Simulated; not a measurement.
# A thicker film of BaS (110) from two thinner ones

In a field along its normal an insulating film takes a dipole p. Written as a length, p/(ε₀AE), it should grow by 1 − 1/ε for each ångström added.

Set-up. Plane waves with PAW datasets (the program's set soft_2), PBEsol; rocksalt films relaxed at a bulk in-plane lattice constant near the measured one, then held in weak fields of both signs with a dipole correction (A is the cell's area, E the outer field).

```
     run  distance between the outer atoms (Å)  p/(ε₀AE) (Å)
 5 units                                 8.642         9.667
 8 units                                15.303        14.966
12 units                                24.192             ?
```

**Question.** What value belongs in the row marked “?”, and how far can the other rows tell?

Two rows fix a line: slope = (14.966 − 9.667) / (15.303 − 8.642) = 0.7955, intercept 2.7924. That slope means ε = 1/(1 − 0.7955) = 4.89. At 24.192 it gives 0.7955 × 24.192 + 2.7924 = 22.037 Å, beyond the rows fitted. Rounding of the rows alone allows about ±0.003 Å there; two rows can't show whether the line holds.

The run itself gives 22.065 Å: a miss of +0.028 Å, or 0.1 % of the value. The length is met to within 1 %, though ε is more sensitive than the length: the two thickest films give ε = 4.97.

Caveats: This is the electronic response alone. A unit is one step of the cut along the normal (a plane, a pair of planes or a cell), and the layers relax along it, away from their bulk spacing where the functional's lattice constant differs from the one held.

Measured cost of this study's runs, whether or not they are used above (PBEsol, BaS, k-mesh 6×4×1, cutoff 420 eV), all on 4 threads of Intel Xeon at 2.70GHz, shared host:

| run | atoms | runs | wall time |
| --- | --- | --- | --- |
| relaxation of atoms | 10 | 3 | 65 to 82 s each |
| SCF | 10 | 3 | 24 to 29 s each |
| relaxation of atoms | 16 | 1 | 2.9 min |
| SCF | 16 | 3 | 51 to 58 s each |
| relaxation of atoms | 24 | 3 | 4.1 to 6.1 min each |
| SCF and DOS | 24 | 1 | 96 s |
| SCF | 24 | 2 | 1.8 to 2 min each |

[Logs are printed without paths, hosts, clocks, repeated set-up lines and the standing remarks that a program may print on its own settings, such as how far it seeks lower states.]
